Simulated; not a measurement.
```cif
data_sbtei
_symmetry_space_group_name_H-M 'P 1'
_symmetry_Int_Tables_number 1
_cell_length_a 4.2443
_cell_length_b 4.2443
_cell_length_c 48.9429
_cell_angle_alpha 90.000
_cell_angle_beta 90.000
_cell_angle_gamma 120.000
_cell_volume 763.54
loop_
_atom_site_label
_atom_site_type_symbol
_atom_site_fract_x
_atom_site_fract_y
_atom_site_fract_z
_atom_site_occupancy
I1 I 0.66667 0.33333 0.18389 1
Sb2 Sb 0.00000 0.00000 0.22571 1
Te3 Te 0.33333 0.66667 0.26038 1
I4 I 0.66667 0.33333 0.32291 1
Sb5 Sb 0.00000 0.00000 0.36489 1
Te6 Te 0.33333 0.66667 0.39943 1
I7 I 0.66667 0.33333 0.46174 1
Sb8 Sb 0.00000 0.00000 0.50373 1
Te9 Te 0.33333 0.66667 0.53826 1
I10 I 0.66667 0.33333 0.60059 1
Sb11 Sb 0.00000 0.00000 0.64256 1
Te12 Te 0.33333 0.66667 0.67709 1
I13 I 0.66667 0.33333 0.73973 1
Sb14 Sb 0.00000 0.00000 0.78161 1
Te15 Te 0.33333 0.66667 0.81611 1
_calc_subject '5-layer 1T-SbTeI (AA) in a perpendicular field'
_calc_method 'plane-wave DFT, PBE-D3(BJ), built-in PAW (and 1 further level or step)'
_calc_program 'unnamed code'
_calc_settings_of_one_run 'cutoff 420 eV, 12×12×1 k-mesh, Fermi-Dirac occupations, smearing width 0.02585 eV, 5 layers, stack 5-layer 1T-SbTeI (AA), PAW set soft 2'
_calc_cost '9 runs, 77 min in all on 4 threads of Arm Neoverse V2, shared host (the runs of this entry)'
_calc_notes 'The program’s warnings: xc potential rough in thin density. Spin-orbit coupling is left out, which matters for the bands of elements this heavy.'
_calc_gap_without_field 'none'
_calc_work_function_upper_face '3.65 eV'
_calc_step_between_the_vacuum_levels '-1.81 eV'
_calc_equivalent_conductor_thickness_atoms_held '32.9 Å'
```

[Logs are printed without paths, hosts, clocks, repeated set-up lines and the standing remarks that a program may print on its own settings, such as how far it seeks lower states.]

[Hosts, paths, dates, database ids (printed as entryN), source tags and the programs' standing remarks are cut or masked in the printed files.]

[Maps of the electrostatic potential energy from the program leave out the sawtooth potential of an applied field or a dipole correction, so their vacuum need not be flat; planar profiles and work functions include it.]
